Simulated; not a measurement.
Entries from a set of simulations; values are calculated unless marked as measured.

```xyz
4
Lattice="4.671 0.000 0.000 -2.335 4.045 0.000 0.000 0.000 5.725" Properties=species:S:1:pos:R:3 pbc="T T T" subject="Lattice dynamics of SnGe (model cell, started as layered BN type)" method="DFT LDA, scalar-relativistic, plane waves, PAW; PAW set soft_1" program="unnamed code" settings_of_one_run="cutoff 420 eV, 12×12×8 k-mesh, 3×3×2 q-mesh, Methfessel-Paxton occupations, smearing width 0.2 eV, PAW set soft 1" cost="5 runs, 16 min in all on 4 threads of Arm Neoverse V1, shared host (the runs of this entry)" notes="The structure was built from a prototype and need not be the compound’s stable phase. The program’s warnings: phonon interpolation lacks quadrupole term. With no gap, or one that is small against the smearing, the frequencies hang on the k mesh and the smearing, most of all near Kohn anomalies. Spin-orbit coupling is left out, which can matter for the heavy elements here. The PAW files were made for PBE and serve the other functionals too. The starting cell was built on a prototype and not taken from a measurement, so the phase need not exist. These are harmonic frequencies at zero temperature: anharmonic shifts, linewidths and thermal expansion are left out." space_group_after_relaxation_within_0p01_a="P6_3/mmc" volume_per_atom="27.0 Å³" electronic_character="no gap on this mesh" highest_optical_mode_at_the_zone_centre_no_lo_to_term="199 cm⁻¹" lowest_optical_zone_centre_mode="34.5 cm⁻¹" lowest_mode_on_the_q_mesh_acoustic_modes_at_gamma_apart="12.3 cm⁻¹" highest_frequency_on_the_path_or_at_a_solved_wavevector="199 cm⁻¹" zero_point_energy_per_atom="20.0 meV" heat_capacity_at_300_k="24.2 J/(mol atoms K)" vibrational_entropy_at_300_k="47.0 J/(mol atoms K)" debye_temperature_second_moment="228 K" imaginary_modes_on_the_3x3x2_q_mesh="none"
Sn    0.000    2.697    1.431
Sn    2.335    1.348    4.293
Ge    2.335    1.348    1.431
Ge    0.000    2.697    4.293
```

[Logs are printed without paths, hosts, clocks, repeated set-up lines and the standing remarks that a program may print on its own settings, such as how far it seeks lower states.]

[Hosts, paths, dates, database ids (printed as entryN), source tags and the programs' standing remarks are cut or masked in the printed files.]
